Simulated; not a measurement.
**Ionisation potential and electron affinity of PtS2/PtS2 (1T bilayer)**

Aim: where the band edges of PtS2/PtS2 (1T bilayer) lie below the vacuum, level by level.

Method: density functionals and G0W0, plane waves, PAW, Coulomb interaction cut off across the vacuum.

## 1. The structure

The cell holds 6 atoms: 2 Pt and 4 S. Cell: a = 3.548 Å, b = 3.548 Å, c = 38.400 Å, α = 90.0°, β = 90.0°, γ = 120.0°. Regions: layer 1 (PtS2), 3 atoms (1 Pt and 2 S); layer 2 (PtS2), 3 atoms (1 Pt and 2 S). Vacuum lies along c.

The structure was relaxed with PBE-D3(BJ). In the band run's own cell and settings the largest force is 0.10 eV/Å. The runs that relaxed it are not among those shown. Spin-orbit coupling is left out unless a step names it. The Coulomb interaction is cut off across the vacuum.

## 2. PBE, 6×6×1 mesh

The cheap functional maps the bands first; the places of the edges decide which points the dearer methods must see.

This step: DFT, PBE, plane waves, PAW; PAW set soft_1.

Contents of input.yaml:

```yaml
crystal:
  lattice:
    - [3.5482051191, 0.0, 0.0]
    - [-1.7741025596, 3.072835771, 0.0]
    - [0.0, 0.0, 38.4]
  atoms:
    - { symbol: Pt, position: [0.0, 0.0, 0.4332705896] }
    - { symbol: S, position: [0.3333333333, 0.6666666667, 0.4651733962] }
    - { symbol: S, position: [0.6666666667, 0.3333333333, 0.4009256785] }
    - { symbol: Pt, position: [0.3333333333, 0.6666666667, 0.5667712409] }
    - { symbol: S, position: [0.0, 0.0, 0.5990743215] }
    - { symbol: S, position: [0.6666666667, 0.3333333333, 0.53471209] }
  periodic: [true, true, false]
kpoints:
  mp_grid: { grid: [6, 6, 1] }
  band_path:
    path:
      - [0, 0, 0]
      - [0.5, 0, 0]
      - [0.3333333333333, 0.3333333333333, 0]
      - [0, 0, 0]
    npoints: 10
hamiltonian:
  xc: pbe
  pseudopotentials: { kind: paw, paw: { folder: soft_1 } }
scf:
  occupations: { method: fermi_dirac, width: 0.02 }
  n_extra_bands: 6
output:
  eigenvalues: true
  forces: true
  stress: true
  write_density: true
  write_potential: true
  elf: true
  volumetric_format: npy
```

On the command line:

```
dft run input.yaml --threads 4 --pin off --max-ram 17510MiB --backend cpu --events-out ev --progress --plain --runs-dir out
```

Numbers of over 12 decimals in the logs are rounded to 6 here.

The log of the run:

```text
scf.n_extra_bands = 6 over 30 filled bands (N_el = 60.0): the run solves 36 bands
Engine: dft, aarch64-unknown-linux-gnu
Pseudopotentials: kind: paw
Pseudopotential: Pt, paw, valence charge 18, recommended cutoff 420 eV (normal), soft_1/Pt.paw
Pseudopotential: S, paw, valence charge 6, recommended cutoff 420 eV (normal), soft_1/S.paw
Functional definition: PBE
  parameter kappa = 0.804
  parameter beta = 0.066725
  exchange = pbe_x(kappa = kappa, mu = beta*pi^2/3)
  correlation = pbe_c(beta = beta)
Crystal: 6 atoms, lattice volume = 418.677 Å³
Basis set: ecut = 420 eV, 8067 PW (Γ), exchange–correlation on 48×48×540 points (8 copies of the dense FFT grid, shifted against one another)
Bands: 36, of which v1, the nominal top of the filled ones, is band 30 counted from 1 (29 counted from 0)
Symmetry: 6 space group operations
Space group: P3m1 (ITA 156), of the structure as read, at distance tolerance 7.5e-5 Å
k-points: 7 of 36 (time reversal used)
Non-local potential: Pt, projectors of the file, l = 0: 3, l = 1: 2, l = 2: 2, l = 3: 1
Non-local potential: S, projectors of the file, l = 0: 2, l = 1: 2, l = 2: 1
PAW form: soft (Blöchl's): semilocal exchange-correlation on the pseudo side does not see the compensation charge
PAW one-centre angular grid: Pt, 590 points (default); XC on 64 Gauss nodes
PAW one-centre angular grid: S, 110 points (default); XC on 64 Gauss nodes
Initial density: superposition of atomic densities (neutral atoms: chi_scale 0, normalization atom)
Initial wavefunctions: pseudopotential atomic-orbital guess
Functional: x = pbe(κ = 0.804, μ = 0.219515), c = pbe(β = 0.066725)
SCF iter   1: F=—  HF=-28662.435063 eV  |F-HF|=—  |Δ(HF+E_count)|=         —  Δρ=5.23e-2  dr2=1.40e1  ethr=3.10e-3  ⟨swp⟩=18.0  Hψ=2083  notcnv=0
preconditioner: auto → Resta (q_TF=auto, 1.974 Å⁻¹)  ε∞=3.0  [insulator: Δε(μ)=1.590 eV  Ē_g=8.525 eV  σ=0.020 eV  W_gap=1.00  n_scr=24 (ndim 8)  ℏωp=12.0 eV  f_vac=0.709  D(μ)=0.00/eV (n_scr^D=0)  ε∞_Penn≈3.0  vacuum switching on, ρ_ref=5.3e-3 e/Å³]
SCF iter   2: F=—  HF=-28660.739343 eV  |F-HF|=—  |Δ(HF+E_count)|=    1.70e0  Δρ=2.66e-2  dr2=4.96e0  ethr=3.10e-3  ⟨swp⟩=4.7  Hψ=832  notcnv=0  defer=14
SCF iter   3: F=—  HF=-28659.806769 eV  |F-HF|=—  |Δ(HF+E_count)|=   9.33e-1  Δρ=1.08e-2  dr2=1.79e-1  ethr=3.10e-3  ⟨swp⟩=4.3  Hψ=635  notcnv=0  defer=13
SCF iter   4: F=—  HF=-28659.865491 eV  |F-HF|=—  |Δ(HF+E_count)|=   5.87e-2  Δρ=4.48e-3  dr2=8.30e-1  ethr=2.99e-4  ⟨swp⟩=4.7  Hψ=628  notcnv=0  defer=14
SCF iter   5: F=—  HF=-28659.800842 eV  |F-HF|=—  |Δ(HF+E_count)|=   6.46e-2  Δρ=1.27e-3  dr2=1.12e-2  ethr=2.99e-4  ⟨swp⟩=3.9  Hψ=414  notcnv=0  defer=14
SCF iter   6: F=—  HF=-28659.801836 eV  |F-HF|=—  |Δ(HF+E_count)|=   9.94e-4  Δρ=6.38e-4  dr2=1.09e-2  ethr=1.86e-5  ⟨swp⟩=3.4  Hψ=633  notcnv=0  defer=14
SCF iter   7: F=—  HF=-28659.800951 eV  |F-HF|=—  |Δ(HF+E_count)|=   8.85e-4  Δρ=2.62e-4  dr2=6.28e-4  ethr=1.82e-5  ⟨swp⟩=2.4  Hψ=306  notcnv=0  defer=14
SCF iter   8: F=—  HF=-28659.801070 eV  |F-HF|=—  |Δ(HF+E_count)|=   1.19e-4  Δρ=1.50e-4  dr2=1.71e-4  ethr=1.05e-6  ⟨swp⟩=3.7  Hψ=577  notcnv=0  defer=14
SCF iter   9: F=—  HF=-28659.801063 eV  |F-HF|=—  |Δ(HF+E_count)|=   7.26e-6  Δρ=4.88e-5  dr2=4.02e-5  ethr=2.86e-7  ⟨swp⟩=3.0  Hψ=441  notcnv=0  defer=14
SCF iter  10: F=—  HF=-28659.801080 eV  |F-HF|=—  |Δ(HF+E_count)|=   1.72e-5  Δρ=1.91e-5  dr2=1.49e-6  ethr=6.71e-8  ⟨swp⟩=2.7  Hψ=430  notcnv=0  defer=14
SCF iter  11: F=—  HF=-28659.801081 eV  |F-HF|=—  |Δ(HF+E_count)|=   1.40e-6  Δρ=5.38e-6  dr2=2.01e-7  ethr=2.49e-9  ⟨swp⟩=3.1  Hψ=538  notcnv=0  defer=14
SCF iter  12: F=-28659.801082 eV  HF=-28659.801082 eV  |F-HF|=4.79e-9  |Δ(HF+E_count)|=   1.35e-7  Δρ=1.23e-6  dr2=1.36e-8  ethr=1.67e-10  ⟨swp⟩=30.4  Hψ=3086  notcnv=0
SCF 1 converged in 12 iterations: F = -28659.801082 eV  dr2 = 1.36e-8
[...]
NSCF: frozen V_eff on 31 k-points
SCF converged after 12 iterations
Free energy (F): -28659.801082 eV
Harris-Foulkes:  -28659.801082 eV  (|F-HF|=4.79e-9)
Internal energy: -28659.801082 eV  (E = F + TS)
E sigma→0 (E₀):  -28659.801082 eV
Fermi energy:    -5.137727 eV
--- Per-component energies (eV) ---
  E_band       = -1617.599575
  E_kinetic    = 1611.632307
  E_local      = -199008.859013  (includes V_loc(G=0)·N_el)
  E_nonlocal   = 543.839301
  E_hartree    = 98390.366659
  E_xc         = -819.079689
  E_vxc        = -872.076672  (∫ρ·V_xc dr)
  E_paw        = -21400.841439  (= ΣΔE_a)
  E_vpaw       = -672.879430  (= ΣTr[D̂ρ^β])
  E_aug_tail   = 0.002225  (compensation charges beyond the density's cutoff)
  E_ewald      = 92023.138567
  E_smearing   = -0.000000  (= −TS)
  E_closure    = 0.000000  (closes the sum)
  Σ components = -28659.801082   (vs F -28659.801082, Δ=0.00e0)
--- Forces (eV/Å), atoms counted from 1 ---
  atom   1  Pt    -0.00000000     0.00000000    -0.10347644
  atom   2  S     -0.00000000     0.00000000    -0.04568542
  atom   3  S      0.00000000    -0.00000000    -0.09459968
  atom   4  Pt    -0.00000000     0.00000000     0.09653524
  atom   5  S      0.00000000    -0.00000000     0.09639039
  atom   6  S      0.00000000     0.00000000     0.05086429
  max |Σ_I F_I| component: 2.84e-5 eV/Å
--- 2D stress c σ (N/m, compression-positive) ---
        3.147574       0.000000       0.000000
        0.000000       3.147574       0.000000
        0.000000       0.000000       0.000000
  P = ½ c Tr σ = 3.1476 N/m
--- Band table (eV; the first three rows and the last of 7) ---
  k-point 0: bands = [... 26 lower, -6.7406, -6.5629, -6.5629, -6.1023, -3.2641, -3.2641, -3.0308, -3.0308, ... 2 higher]
  k-point 1: bands = [... 26 lower, -6.5917, -6.4866, -6.4268, -5.8025, -4.3265, -4.1124, -3.6299, -3.3362, ... 2 higher]
  k-point 2: bands = [... 26 lower, -7.3162, -7.1248, -6.9986, -6.5924, -4.4031, -3.7953, -3.7032, -3.3436, ... 2 higher]
  k-point 6: bands = [... 26 lower, -7.2651, -7.1302, -6.9684, -6.9553, -4.4823, -4.2774, -4.1624, -3.7953, ... 2 higher]
```

Wall time 8.2 s (4 threads of Arm Neoverse V2, shared host); peak memory 0.79 GiB; 32 s of CPU time.

Numbers from this step:

```yaml
filled_bands: 30
gap: 1.036 eV
valence_top_at: k = (0.067, 0.067, 0.000)
conduction_bottom_at: k = (0.250, 0.000, 0.000)
least_direct_gap: 1.395 eV
cell_height: 38.4 Å
thickness_between_outer_atoms: 7.609 Å
ionisation_potential_top_face: 5.693 eV
electron_affinity_top_face: 4.657 eV
```

The gap is indirect, with the least direct gap 0.36 eV higher.

The planar mean of the electrostatic potential energy by height above the sheet's middle:

```tsv
height above the sheet's middle (Å)	planar mean of the electrostatic potential energy (eV)
-10	0.0595
-9	0.0595
-8	0.0593
-7	0.0567
-6	0.00837
-5	-0.989
-4	-11.4
-3	-17.1
-2	-16.4
-1	-10.3
0	-1.35
1	-10.5
2	-16.4
3	-17.3
4	-11.5
5	-1.11
6	-0.111
7	-0.0623
8	-0.0597
9	-0.0595
10	-0.0595
```

## 3. HSE06, 6×6×1 mesh

HSE06 mixes in a quarter of exact exchange at short range. Exchange couples all pairs of k points, which makes a full band path dear, so levels are read on the mesh and at chosen points.

This step: DFT, HSE06, plane waves, PAW; PAW set soft_1.

Edit input.yaml of step 2 so:

```diff
@@ -17,12 +17,14 @@
     path:
-      - [0, 0, 0]
-      - [0.5, 0, 0]
-      - [0.3333333333333, 0.3333333333333, 0]
-      - [0, 0, 0]
-    npoints: 10
+      - [0.0, 0.0, 0.0]
+      - [0.5, 0.0, 0.0]
+      - [0.3333333333, 0.3333333333, 0.0]
+      - [0.0666666667, 0.0666666667, 0.0]
+      - [0.25, 0.0, 0.0]
+      - [0.2, 0.0, 0.0]
+    npoints: 1
 hamiltonian:
-  xc: pbe
+  xc: hse06
   pseudopotentials: { kind: paw, paw: { folder: soft_1 } }
 scf:
-  occupations: { method: fermi_dirac, width: 0.02 }
+  occupations: { method: fixed }
   n_extra_bands: 6
@@ -30,7 +32 @@
   eigenvalues: true
-  forces: true
-  stress: true
-  write_density: true
-  write_potential: true
-  elf: true
-  volumetric_format: npy
```

The log of the run:

```text
[...]
davidson cushion auto → on  (no smearing: the cushion is to keep the highest requested band from converging to the state above it; pin scf.eigensolver.cushion to override)
Crystal: 6 atoms, lattice volume = 418.677 Å³
Basis set: ecut = 420 eV, 8067 PW (Γ)
Bands: 36, of which v1, the nominal top of the filled ones, is band 30 counted from 1 (29 counted from 0)
[... 1 set-up line left out ...]
[...]
k-points: 7 of 36 (time reversal used)
[...]
iter 1 solved again at ethr=2.47e-2 eV; its pass at ethr=1.00e-1 eV (dr2=1.48e1 eV) is discarded
[...]
SCF iter  10: F=-28659.807749 eV  HF=-28659.807761 eV  |F-HF|=1.22e-5  |Δ(HF+E_count)|=   8.41e-5  Δρ=1.08e-4  dr2=3.16e-5  ethr=9.89e-7  ⟨swp⟩=2.3  Hψ=562  notcnv=0  defer=1
SCF 1 stopped early in 10 iterations: F = -28659.807749 eV  dr2 = 3.16e-5
[...]
NSCF: frozen V_eff on 6 k-points
hybrid SCF converged: 2 outer / 12 inner (+10 warm-up), last move |dexx| = 4.01e-6 eV, tail = 1.52e-7 eV
Stability not checked: this state was not tested for a lower state beside it, because the functional holds exact exchange (a hybrid, or Hartree-Fock), whose exchange loop this test does not read (fock_operator; see scf.lower_state_search)
Free energy (F): -28666.177132 eV
Frozen-core exchange: fock
[...]
Internal energy: -28666.177132 eV  (E = F + TS)
E sigma→0 (E₀):  -28666.177132 eV
Fermi energy:    -6.383064 eV
[...]
--- Band table (eV; the first three rows and the last of 7) ---
  k-point 0: bands = [... 26 lower, -7.2924, -7.0971, -7.0971, -6.6106, -3.0237, -3.0237, -2.7613, -2.7613, ... 2 higher]
  k-point 1: bands = [... 26 lower, -7.3147, -7.1437, -7.1171, -6.3831, -4.1756, -3.9402, -3.3878, -3.0600, ... 2 higher]
  k-point 2: bands = [... 26 lower, -8.1440, -7.9209, -7.7441, -7.3266, -4.2216, -3.5729, -3.4519, -3.0455, ... 2 higher]
  k-point 6: bands = [... 26 lower, -8.2996, -8.1417, -7.9352, -7.9279, -4.2749, -4.0535, -3.9197, -3.5243, ... 2 higher]
  the weakly bound empty levels are not read free of the cell's end (exact_exchange)
```

The job ended after 2.5 min (4 threads; peak memory 6 GiB).

Numbers from this step:

| Quantity | Value |
| --- | --- |
| gap | 1.741 eV |
| valence top at | k = (0.067, 0.067, 0.000) |
| conduction bottom at | k = (0.250, 0.000, 0.000) |
| least direct gap | 2.141 eV |
| cell height | 38.4 Å |
| thickness between outer atoms | 7.609 Å |
| ionisation potential (top face) | 6.238 eV |
| electron affinity (top face) | 4.497 eV |
| exact-exchange fraction | 0.25 |

The gap stands +0.71 eV against PBE.

## 4. G0W0@PBE, 279 bands, 6×6×1 mesh

Now the one-shot GW correction: screening in the RPA, then the self-energy of the levels asked for. This step takes PAW set soft_1 files.

This step: G0W0 on PBE, plane waves, PAW; PAW set soft_1.

Edit input.yaml of step 3 so:

```diff
@@ -15,13 +15,4 @@
   mp_grid: { grid: [6, 6, 1] }
-  band_path:
-    path:
-      - [0.0, 0.0, 0.0]
-      - [0.5, 0.0, 0.0]
-      - [0.3333333333, 0.3333333333, 0.0]
-      - [0.0666666667, 0.0666666667, 0.0]
-      - [0.25, 0.0, 0.0]
-      - [0.2, 0.0, 0.0]
-    npoints: 1
 hamiltonian:
-  xc: hse06
+  xc: pbe
   pseudopotentials: { kind: paw, paw: { folder: soft_1 } }
@@ -29,4 +20,7 @@
   occupations: { method: fixed }
-  n_extra_bands: 6
-output:
-  eigenvalues: true
+gw:
+  n_empty_bands: 249
+  ecut_chi: 41
+  qp_bands: [v2, c2]
+  qp_kpoints: band_edges
+  screening: { model: contour_deformation }
```

The log of the run:

```text
[...]
Crystal: 6 atoms, lattice volume = 418.677 Å³
Basis set: ecut = 420 eV, 8067 PW (Γ)
Bands: 36, of which v1, the nominal top of the filled ones, is band 30 counted from 1 (29 counted from 0)
[... 1 set-up line left out ...]
[...]
k-points: 7 of 36 (time reversal used)
[...]
1    32     -4.1123   -16.3810    -2.6530   -19.8335  0.7321    -3.2868    -3.3128  root
[...]
6    29     -6.9684   -25.3861     3.7252   -21.6620  0.7110    -6.9673    -6.9673  root
     6    30     -6.9552   -25.2396     3.7089   -21.5253  0.7098    -6.9606    -6.9606  root
     6    31     -4.4823   -16.7011    -2.8325   -20.3543  0.7312    -3.6359    -3.6616  root
     6    32     -4.2774   -16.2237    -2.9833   -20.0265  0.7273    -3.4298    -3.4579  root
[key lines of the parts left out:]
SCF converged after 12 iterations
Free energy (F): -28659.801147 eV
Fermi energy:    -5.802410 eV
```

Wall time 2.2 min (4 threads); peak memory 2.7 GiB; 8.4 min of CPU time.

Numbers from this step:

| Property | Result |
| --- | --- |
| bands summed | 279 |
| plane waves in the screening matrix | 227 |
| G0W0 gap on the mesh | 1.990 eV |
| k of the valence top | 0, 0.1667, 0 |
| k of the conduction bottom | 0.1667, 0.1667, 0 |
| starting gap on the mesh | 1.320 eV |
| least direct G0W0 gap on the computed points | 2.108 eV |

The gap on the mesh goes from 1.32 eV to 1.99 eV, a correction of +0.67 eV, though a band edge has moved to another state. The start differs from the 1.04 eV found before because this mesh misses an edge.

## 5. G0W0@PBE, 647 bands, 6×6×1 mesh

Bands and screening cutoff are moved together, since each hides the error of the other.

Edit input.yaml of step 4 so:

```diff
@@ -20,5 +20,6 @@
   occupations: { method: fixed }
+  convergence: { dr2_threshold: 1.0e-10 }
 gw:
-  n_empty_bands: 249
-  ecut_chi: 41
+  n_empty_bands: 617
+  ecut_chi: 75.0
   qp_bands: [v2, c2]
```

The log of the run:

```text
[...]
Crystal: 6 atoms, lattice volume = 418.677 Å³
Basis set: ecut = 420 eV, 8067 PW (Γ)
Bands: 36, of which v1, the nominal top of the filled ones, is band 30 counted from 1 (29 counted from 0)
[... 1 set-up line left out ...]
[...]
k-points: 7 of 36 (time reversal used)
[...]
1    32     -4.1124   -16.3810    -2.9103   -19.8335  0.7262    -3.5599    -3.5701  root
[...]
6    29     -6.9684   -25.3861     3.4665   -21.6620  0.7053    -7.2285    -7.2260  root
     6    30     -6.9552   -25.2396     3.4494   -21.5253  0.7044    -7.2229    -7.2201  root
     6    31     -4.4823   -16.7012    -3.0834   -20.3543  0.7255    -3.9018    -3.9126  root
     6    32     -4.2774   -16.2238    -3.2416   -20.0266  0.7215    -3.7048    -3.7162  root
[key lines of the parts left out:]
SCF converged after 16 iterations
Free energy (F): -28659.801147 eV
Fermi energy:    -5.802429 eV
```

Run time: 10 min. Hardware: 4 threads; peak memory 7.4 GiB; 39 min of CPU time.

Numbers from this step:

| Item | Value |
| --- | --- |
| bands summed | 647 |
| plane waves in the screening matrix | 673 |
| G0W0 gap on the mesh | 2.052 eV |
| k of the valence top | 0, 0.1667, 0 |
| k of the conduction bottom | 0.1667, 0.1667, 0 |
| starting gap on the mesh | 1.320 eV |
| least direct G0W0 gap on the computed points | 2.167 eV |

Against the run with 6×6×1 mesh, 249 empty bands, screening to 41 eV, PAW set soft_1 files, the gap moves by +0.06 eV.

## 6. Edges on one scale

Energies in eV below the vacuum level of the top face. Times are wall times on 4 threads of Arm Neoverse V2, shared host, good to a factor of about two.

```tsv
level	mesh	ionisation potential	electron affinity	difference	time
PBE	6×6×1	5.69	4.66	1.04	8.2 s
HSE06	6×6×1	6.24	4.50	1.74	2.5 min
G0W0@PBE, 279 bands	6×6×1	5.60	3.61	1.99	2.2 min
G0W0@PBE, 647 bands	6×6×1	5.91	3.86	2.05	10 min
```

## 7. Results

```
PBE                                           : IP 5.69 eV, EA 4.66 eV
HSE06                                         : IP 6.24 eV, EA 4.50 eV
G0W0@PBE, 647 bands (short of the band limit) : IP 5.91 eV, EA 3.86 eV
estimated G0W0 limit                          : IP 6.14 eV, EA 4.05 eV
known limits                                  : not at the basis limit; coarse mesh for a sheet; no spin polarisation; d states lean on the start; no spin-orbit coupling
```

In words: From 279 to 647 bands the ionisation potential grows by +0.31 eV while the gap changes by +0.06 eV. A line in one over the bands estimates limits of 6.14 eV and 4.05 eV. The sheet has a dipole: the vacuum levels of its two faces differ (by 0.12 eV in one of the runs), so the bottom face's values shift. The 6×6×1 mesh misses a band edge: over a band path and the mesh of a run apart the PBE gap is 1.04 eV, so the G0W0 gap over the zone may lie about 0.28 eV below its value on the mesh. Absolute G0W0 levels, the valence edge above all, usually converge more slowly with bands than the gap, and all values hold for this one mesh. The mesh in the plane is coarse for a sheet; gap and any exciton binding can still move on denser ones. The runs have no spin polarisation. For a closed low-spin shell that is the natural state; where a d or f shell is open it is a constraint, and the gap is then not the crystal's own. With d states at the gap, one-shot GW leans hard on its start. The many-body steps are scalar-relativistic: spin-orbit coupling is not in them.

[Paths, hosts, dates, memory and timing lines, banners, echoed tables and standing remarks are left out of the program output.]

[Logs are printed without paths, hosts, clocks, repeated set-up lines and the standing remarks that a program may print on its own settings, such as how far it seeks lower states.]

[Runs of the session that timed out or met a known fault of the program may be left out.]

[Cells called generated may have been cut or substituted from an entry of the Crystallography Open Database or the Materials Project.]

[Hosts, paths, dates, database ids (printed as entryN), source tags and the programs' standing remarks are cut or masked in the printed files.]
